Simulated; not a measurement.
# KBr (Fm-3m):S_Br (−1), local modes and isotope shifts

Which modes are local to S_Br in KBr (Fm-3m), and how do they shift with mass?

Method: plane-wave PAW DFT, PBE; finite-displacement force constants among the atoms nearest to a defect, the others at rest; PAW set soft_1.

### Step 1. The structure

The cell holds 64 atoms: 32 K, 31 Br and 1 S. Cell: a = 13.402 Å, b = 13.402 Å, c = 13.402 Å, α = 90.0°, β = 90.0°, γ = 90.0°. It derives from KBr (space group Fm-3m). Nearest the centre at fractional (0.250, 0.500, 0.500): S31 at 0.00 Å, K27 at 3.09 Å, K25 at 3.09 Å, K12 at 3.09 Å, K28 at 3.09 Å, K57 at 3.09 Å, K19 at 3.09 Å, Br16 at 4.80 Å. The cell carries charge −1.

The cell's shortest repeat is 13.4 Å.

### Step 2. Vibrational modes, charge −1

Forces under small displacements give the force constants. A mode that lives on the defect needs only the atoms around it, at up to six displacements each.

The 7 atoms nearest to the defect's starting centre are displaced in turn, the others stay at rest.

phon.qm1/input.yaml reads:

```yaml
crystal:
  lattice:
    - [13.40170262, 0.0, 0.0]
    - [0.0, 13.40170262, 0.0]
    - [0.0, 0.0, 13.40170262]
  atoms:
    - { symbol: K, position: [0.00102022488, 1.440481e-05, -0.00025279215] }
    - { symbol: K, position: [0.00132898295, 0.2512893044, 0.25099053721] }
    - { symbol: K, position: [0.25007046171, 1.23915e-05, 0.2521039529] }
    - { symbol: K, position: [0.25007122021, 0.252365136, -0.00032413369] }
    - { symbol: Br, position: [-0.00088292843, 3.028837e-05, 0.24878704273] }
    - { symbol: Br, position: [-0.00088131879, 0.24907319005, -0.00025793095] }
    - { symbol: Br, position: [0.25009164663, 1.700652e-05, -0.00025232697] }
    - { symbol: Br, position: [0.25007037184, 0.2465543445, 0.24621459621] }
    - { symbol: K, position: [0.00248805617, 3.882283e-05, 0.49973292634] }
    - { symbol: K, position: [0.00132150655, 0.25130367283, 0.74848767359] }
    - { symbol: K, position: [0.25006350505, 3.275427e-05, 0.74736252901] }
    - { symbol: K, position: [0.25009994538, 0.26954199288, 0.49971518794] }
    - { symbol: Br, position: [-0.00087464089, 3.897958e-05, 0.75070291932] }
    - { symbol: Br, position: [-0.00337457274, 0.24657449322, 0.49973262671] }
    - { symbol: Br, position: [0.25010748962, 1.402976e-05, 0.4997289746] }
    - { symbol: Br, position: [0.25007142226, 0.24655339272, 0.75314191413] }
    - { symbol: K, position: [0.00245770901, 0.50004339715, -0.0002154824] }
    - { symbol: K, position: [0.00131700875, 0.74878532173, 0.25106634514] }
    - { symbol: K, position: [0.2500720243, 0.5000214758, 0.26926146503] }
    - { symbol: K, position: [0.25008256326, 0.74763207753, -0.00022463147] }
    - { symbol: Br, position: [-0.00339422152, 0.50003730681, 0.24630445703] }
    - { symbol: Br, position: [-0.00086626037, 0.75098471848, -0.000186974] }
    - { symbol: Br, position: [0.25008242022, 0.50000127004, -0.00029742519] }
    - { symbol: Br, position: [0.25006613468, 0.7534691537, 0.24630077146] }
    - { symbol: K, position: [0.01960005239, 0.50004225909, 0.49976327964] }
    - { symbol: K, position: [0.00132665298, 0.74878216154, 0.74855422224] }
    - { symbol: K, position: [0.2500649091, 0.50001630711, 0.73022488432] }
    - { symbol: K, position: [0.25010547401, 0.73052751882, 0.49978125985] }
    - { symbol: Br, position: [-0.00340175065, 0.50004339865, 0.75324721797] }
    - { symbol: Br, position: [-0.00336390759, 0.7535106201, 0.49981362506] }
    - { symbol: S, position: [0.25012193334, 0.50003710232, 0.49968543206] }
    - { symbol: Br, position: [0.25008708257, 0.7535035596, 0.75324590373] }
    - { symbol: K, position: [0.49913704429, 8.7337e-07, -0.00020972452] }
    - { symbol: K, position: [0.4988070446, 0.25125774902, 0.25100858877] }
    - { symbol: K, position: [0.75005634377, 1.084839e-05, 0.2507464923] }
    - { symbol: K, position: [0.75007138602, 0.2509463413, -0.00024151122] }
    - { symbol: Br, position: [0.501021819, 4.8246e-06, 0.24883285506] }
    - { symbol: Br, position: [0.50102153115, 0.24905802349, -0.00023516721] }
    - { symbol: Br, position: [0.75006343341, 1.219398e-05, -0.00020267815] }
    - { symbol: Br, position: [0.7500620822, 0.24905772571, 0.24880093662] }
    - { symbol: K, position: [0.49773548435, -2.54218e-06, 0.49978181801] }
    - { symbol: K, position: [0.49881349154, 0.25125896981, 0.74851819985] }
    - { symbol: K, position: [0.75006919462, 1.634063e-05, 0.74883819908] }
    - { symbol: K, position: [0.75008449368, 0.25236673304, 0.49975607992] }
    - { symbol: Br, position: [0.50102380351, 9.03885e-06, 0.7507325303] }
    - { symbol: Br, position: [0.50355524702, 0.24656365429, 0.49976120498] }
    - { symbol: Br, position: [0.75009454762, -2.9706e-06, 0.49978567028] }
    - { symbol: Br, position: [0.75006339345, 0.24904785956, 0.75072108167] }
    - { symbol: K, position: [0.49769613868, 0.50001846292, -0.00019167953] }
    - { symbol: K, position: [0.49881860545, 0.74876702826, 0.25107651695] }
    - { symbol: K, position: [0.75006645083, 0.50000451655, 0.25221751245] }
    - { symbol: K, position: [0.75008698944, 0.74907384699, -0.00017419305] }
    - { symbol: Br, position: [0.50353635187, 0.50001281803, 0.24635075568] }
    - { symbol: Br, position: [0.50102451723, 0.75095646751, -0.00016158958] }
    - { symbol: Br, position: [0.75007483865, 0.50001782302, -0.0001778463] }
    - { symbol: Br, position: [0.75006948699, 0.75095889555, 0.2488695449] }
    - { symbol: K, position: [0.48058823055, 0.50001789049, 0.49980473885] }
    - { symbol: K, position: [0.49883916849, 0.74874888819, 0.74858612235] }
    - { symbol: K, position: [0.75005420119, 0.50000602385, 0.74745526899] }
    - { symbol: K, position: [0.75011093783, 0.74762017937, 0.49983798872] }
    - { symbol: Br, position: [0.50352476798, 0.50000410873, 0.75324024256] }
    - { symbol: Br, position: [0.50358583579, 0.75345474153, 0.49983641377] }
    - { symbol: Br, position: [0.75019593164, 0.49999829587, 0.49983546133] }
    - { symbol: Br, position: [0.75007726705, 0.75097403016, 0.75079315509] }
  host:
    repeats: [2, 2, 2]
    atoms:
      - { symbol: K, position: [0.0, 0.0, 0.0] }
      - { symbol: K, position: [0.0, 0.5, 0.5] }
      # ... 6 more atoms of the perfect host
total_charge: -1
basis:
  ecutwfc: 420
  xc_grid: 2
hamiltonian:
  xc: pbe
  pseudopotentials: { kind: paw, paw: { folder: soft_1 } }
kpoints:
  mp_grid: { grid: [1, 1, 1] }
scf:
  occupations: { method: fermi_dirac, width: 0.01 }
  max_iter: 60
output: {}
checkpoint:
  read: "../qm1.relax_smeared.run"
  write: "../phon.qm1.run"
  compress: false
  write_wavefunctions: false
  write_every: 100000
phonons:
  supercell: [1, 1, 1]
  displaced_sites: [11, 18, 24, 26, 27, 30, 56]
```

On the command line:

```sh
> dft run input.yaml --threads 4 --pin off --max-ram 7536MiB --backend cpu --events-out ev --progress --plain --runs-dir out
```

Numbers of over 12 decimals in the logs are rounded to 6 here.

The log of the run:

```text
[... repeated set-up lines and file paths are left out, and long positions are rounded to six places ...]
Engine: dft, aarch64-unknown-linux-gnu
Pseudopotentials: kind: paw
Pseudopotential: K, paw, valence charge 9, recommended cutoff 420 eV (normal), soft_1/K.paw
Pseudopotential: Br, paw, valence charge 7, recommended cutoff 420 eV (normal), soft_1/Br.paw
Pseudopotential: S, paw, valence charge 6, recommended cutoff 420 eV (normal), soft_1/S.paw
Functional definition: PBE
  parameter kappa = 0.804
  parameter beta = 0.066725
  exchange = pbe_x(kappa = kappa, mu = beta*pi^2/3)
  correlation = pbe_c(beta = beta)
Crystal: 64 atoms, lattice volume = 2407.021 Å³
Basis set: ecut = 420 eV, 47089 PW (Γ), exchange–correlation on 180×180×180 points (8 copies of the dense FFT grid, shifted against one another)
Bands: 320, of which v1, the nominal top of the filled ones, is band 256 counted from 1 (255 counted from 0)
Symmetry: 1 space group operations
k-points: 1
Non-local potential: K, projectors of the file, l = 0: 3, l = 1: 2, l = 2: 2
Non-local potential: Br, projectors of the file, l = 0: 2, l = 1: 2, l = 2: 2
Non-local potential: S, projectors of the file, l = 0: 2, l = 1: 2, l = 2: 1
PAW form: soft (Blöchl's): semilocal exchange-correlation on the pseudo side does not see the compensation charge
PAW one-centre angular grid: K, 110 points (default); XC on 64 Gauss nodes
PAW one-centre angular grid: Br, 110 points (default); XC on 64 Gauss nodes
PAW one-centre angular grid: S, 110 points (default); XC on 64 Gauss nodes
Initial density: read from a saved state, or passed on in memory by an earlier SCF of this step, an earlier step, the calling program or the single point that the run made first
Initial wavefunctions: those read from a saved state, or passed on in memory by an earlier step or the calling program
Functional: x = pbe(κ = 0.804, μ = 0.219515), c = pbe(β = 0.066725)
iter 1 solved again at ethr=3.45e-12 eV; its pass at ethr=3.10e-3 eV (dr2=1.77e-8 eV) is discarded
SCF iter   1: F=—  HF=-136497.901484 eV  |F-HF|=—  |Δ(HF+E_count)|=         —  Δρ=9.58e-7  dr2=1.76e-8  ethr=3.45e-12  ⟨swp⟩=2.0  Hψ=889  notcnv=0
preconditioner: auto → Resta (q_TF=auto, 2.108 Å⁻¹)  ε∞=2.4  [insulator: Δε(μ)=2.092 eV  Ē_g=13.618 eV  σ=0.010 eV  W_gap=1.00  n_scr=388 (ndim 8)  ℏωp=16.0 eV  f_vac=0.076  D(μ)=0.00/eV (n_scr^D=0)  ε∞_Penn≈2.4]
SCF iter   2: F=—  HF=-136497.901484 eV  |F-HF|=—  |Δ(HF+E_count)|=   2.56e-8  Δρ=4.86e-7  dr2=3.07e-9  ethr=3.44e-12  ⟨swp⟩=2.0  Hψ=416  notcnv=0
SCF iter   3: F=—  HF=-136497.901484 eV  |F-HF|=—  |Δ(HF+E_count)|=   1.23e-8  Δρ=1.00e-7  dr2=1.61e-10  ethr=1.00e-12  ⟨swp⟩=2.0  Hψ=544  notcnv=0
SCF iter   4: F=-136497.901484 eV  HF=-136497.901484 eV  |F-HF|=5.82e-11  |Δ(HF+E_count)|=  6.40e-10  Δρ=2.05e-8  dr2=1.61e-11  ethr=1.00e-12  ⟨swp⟩=4.0  Hψ=1047  notcnv=0
SCF 1 converged in 4 iterations: F = -136497.901484 eV  dr2 = 1.61e-11
[...]
eigensolver tolerance schedule calibrated: the retry pair's looser diagonalisation under-reported the residual by θ = 0.77 (0.12/decade); [...]
[...]
SCF 2 converged in 7 iterations: F = -136497.901486 eV  dr2 = 2.10e-12
[...]
SCF 3 converged in 10 iterations: F = -136497.901471 eV  dr2 = 4.88e-12
[...]
eigensolver tolerance schedule calibrated: the retry pair's looser diagonalisation under-reported the residual by θ = 0.86 (0.13/decade); [...]
[...]
SCF 4 converged in 7 iterations: F = -136497.901480 eV  dr2 = 5.75e-12
[...]
SCF 5 converged in 10 iterations: F = -136497.901480 eV  dr2 = 1.88e-12
[...]
eigensolver tolerance schedule calibrated: the retry pair's looser diagonalisation under-reported the residual by θ = 0.86 (0.13/decade); [...]
[...]
eigensolver tolerance schedule calibrated: the retry pair's looser diagonalisation under-reported the residual by θ = 0.86 (0.13/decade); [...]
[...]
eigensolver tolerance schedule calibrated: the retry pair's looser diagonalisation under-reported the residual by θ = 0.78 (0.12/decade); [...]
[...]
SCF 39 converged in 10 iterations: F = -136497.901485 eV  dr2 = 1.75e-12
[...]
eigensolver tolerance schedule calibrated: the retry pair's looser diagonalisation under-reported the residual by θ = 0.86 (0.13/decade); [...]
[...]
SCF 40 converged in 7 iterations: F = -136497.901480 eV  dr2 = 5.68e-12
[...]
SCF 41 converged in 10 iterations: F = -136497.901480 eV  dr2 = 1.50e-12
[...]
eigensolver tolerance schedule calibrated: the retry pair's looser diagonalisation under-reported the residual by θ = 0.86 (0.13/decade); [...]
[...]
SCF 42 converged in 7 iterations: F = -136497.901479 eV  dr2 = 5.81e-12
[...]
SCF 43 converged in 10 iterations: F = -136497.901481 eV  dr2 = 4.92e-12
SCF converged after 4 iterations
Free energy (F): -136497.901484 eV
Harris-Foulkes:  -136497.901484 eV  (|F-HF|=5.82e-11)
Internal energy: -136497.901484 eV  (E = F + TS)
E sigma→0 (E₀):  -136497.901484 eV
Fermi energy:    4.008453 eV
--- Per-component energies (eV) ---
  E_band       = -4429.873152
  E_kinetic    = 12366.939520
  E_local      = -26813.407328  (includes V_loc(G=0)·N_el)
  E_nonlocal   = 2029.969873
  E_hartree    = 8940.470448
  E_xc         = -10558.685355
  E_vxc        = -8789.607928  (∫ρ·V_xc dr)
  E_paw        = -97355.093655  (= ΣΔE_a)
  E_vpaw       = -1104.708024  (= ΣTr[D̂ρ^β])
  E_aug_tail   = -0.000188  (compensation charges beyond the density's cutoff)
  E_ewald      = -25108.094797
  E_smearing   = -0.000000  (= −TS)
  E_closure    = -0.000000  (closes the sum)
  E_deformation_potential = -8.951036  (in the stress; not in F)
  Σ components = -136497.901484   (vs F -136497.901484, Δ=0.00e0)
--- Forces (eV/Å), atoms counted from 1 ---
  atom   1  K     -0.00100169     0.00026481     0.00014143
  atom   2  K      0.00084395     0.00084063     0.00081273
  [... 9 atoms left out ...]
  atom  12  K     -0.00009137     0.00269261    -0.00033937
  [... 3 atoms left out ...]
  atom  16  Br    -0.00009009     0.00263308    -0.00207535
  [... 2 atoms left out ...]
  atom  19  K      0.00014135    -0.00005129     0.00184351
  [... 5 atoms left out ...]
  atom  25  K      0.00303663    -0.00008584    -0.00000215
  [... 1 atom left out ...]
  atom  27  K      0.00010328     0.00023994    -0.00314190
  atom  28  K      0.00001770    -0.00281304    -0.00021889
  atom  29  Br     0.00280504    -0.00010956    -0.00266613
  [... 1 atom left out ...]
  atom  31  S     -0.00120492    -0.00022661     0.00257566
  atom  32  Br    -0.00012571    -0.00286888    -0.00266740
  [... 24 atoms left out ...]
  atom  57  K     -0.00249653    -0.00004986    -0.00042541
  [... 7 atoms left out ...]
  max |Σ_I F_I| component: 1.13e-5 eV/Å
--- Band table (eV) ---
  k-point 0: bands = ["-27.2534", "-27.2520", "-27.2520", "-27.2519", [... 312 left out ...] "8.3662", "8.3663", "8.7731", "8.7767"]
--- Phonons: 42 displaced members + reference (amplitude 0.0025 Å, Σ member SCF iterations 360) ---
  symmetry images taken by strict's conditions (phonons.symmetry_images: auto; settled by no image being taken that strict refuses)
  force constants formed among 7 of 64 sites (K 11, K 18, K 24, K 26, K 27, S 30, K 56); the other 57 at rest. The modes move the named sites alone.
  the frequencies, the zero-point energy and the sums are of the block with the acoustic sum rule laid on its rows. Row sums over every site: 3.4e-4 eV/Å² at the most
  transpose residual: 4.7e-5 eV/Å²
  largest component of a force at the reference: 3.1e-3 eV/Å on a named site, 3.1e-3 eV/Å on a site at rest
  frequencies among the named sites at Γ of the cell (cm⁻¹): 63.75 63.76 63.76 81.11 81.12 81.12 90.84 90.85 90.85 104.02 104.02 104.03 105.80 105.82 106.43 106.43 106.44 135.31 180.45 180.46 180.52
  unstable modes among the named sites: 0
  frequencies as built, with no sum rule (cm⁻¹): 63.75 63.76 63.76 81.11 81.12 81.13 90.85 90.85 90.86 104.02 104.03 104.03 105.80 105.82 106.43 106.44 106.45 135.30 180.45 180.46 180.51
  zero-point energy: 0.138048 eV/cell   skipped modes (ω ≤ 0): 0
  not written: the harmonic force-constant file, the file of eigenvectors (these modes' are written with the force constants), the density of states and the dispersion, which are of every site
```

Wall time 12 min (4 threads of Arm Neoverse V2, shared host); peak memory 2.5 GiB.

Frequencies (cm⁻¹): 64, 64, 64, 81, 81, 81, 91, 91, 91, 104, 104, 104, 106, 106, 106, 106, 106, 135, 180, 180, 181.

The highest modes, neighbours within 0.3 cm⁻¹ together, with the atoms that hold the largest share of the mass-weighted motion:

| mode (cm⁻¹) | modes | mostly on | share |
| --- | --- | --- | --- |
| 180 | 3 | S31 | 0.79 |
| 135 | 1 | 6 K atoms | 1.00 |
| 106 | 3 | 6 K atoms | 1.00 |
| 106 | 2 | 6 K atoms | 1.00 |
| 104 | 3 | 6 K atoms | 0.98 |

Displacements in the mode at 180 cm⁻¹ (one member of the set), the longest set to 1:

| atom | x | y | z |
| --- | --- | --- | --- |
| S31 | 0.04 | 0.10 | 0.99 |
| K19 | 0.00 | 0.00 | -0.32 |
| K27 | 0.00 | 0.00 | -0.32 |
| K12 | 0.00 | -0.03 | -0.05 |
| K28 | 0.00 | -0.03 | -0.05 |
| K25 | -0.01 | 0.00 | -0.05 |
| K57 | -0.01 | 0.00 | -0.05 |

The same force constants with one atom's mass changed (harmonic; one of equivalent atoms and modes; a selection: the three modes with most weight on each atom were tried, and rows pass where the shift fits the atom's share).

| atom | mass (u) | new mass (u) | mode (cm⁻¹) | with the new mass (cm⁻¹) | old over new |
| --- | --- | --- | --- | --- | --- |
| S31 | 32.060 | 33.968 | 180 | 176 | 1.023 |

### Step 3. Summary of results

```
atoms displaced      : 7
highest modes        : 180 (3 modes), 135, 106 (3 modes), 106 (2 modes) cm⁻¹
highest mode lies on : S31, share 0.79
```

What this shows: The highest mode among the displaced atoms lies at 180 cm⁻¹, with a share of 0.79 on S31. More than 3 % above the host's highest zone-centre mode (152 cm⁻¹, from a linear-response run of the host's unit cell, which may be at another functional or a lower cutoff, so it is good to some per cent) lie 180 cm⁻¹ (3 modes, S31). A mode above the host's spectrum can't spread into the crystal, and holding atoms can only lower the highest mode, so that one is local unless the host has higher modes off the zone centre. In the relaxed cell the nearest neighbours of S31 are K19 at 3.09 Å, K57 at 3.09 Å and K28 at 3.09 Å. Limits: harmonic modes at zero temperature, the far atoms held, one cell of 64 atoms sampled at the zone centre, and PBE's own bond lengths, which move frequencies by a few per cent.

[Logs are printed without paths, hosts, clocks, repeated set-up lines and the standing remarks that a program may print on its own settings, such as how far it seeks lower states.]

[Hosts, paths, dates, database ids (printed as entryN), source tags and the programs' standing remarks are cut or masked in the printed files.]

[For some hosts the program warned that the k-mesh of the response run may be too coarse for force constants and the static dielectric constant; such warnings are not shown here.]
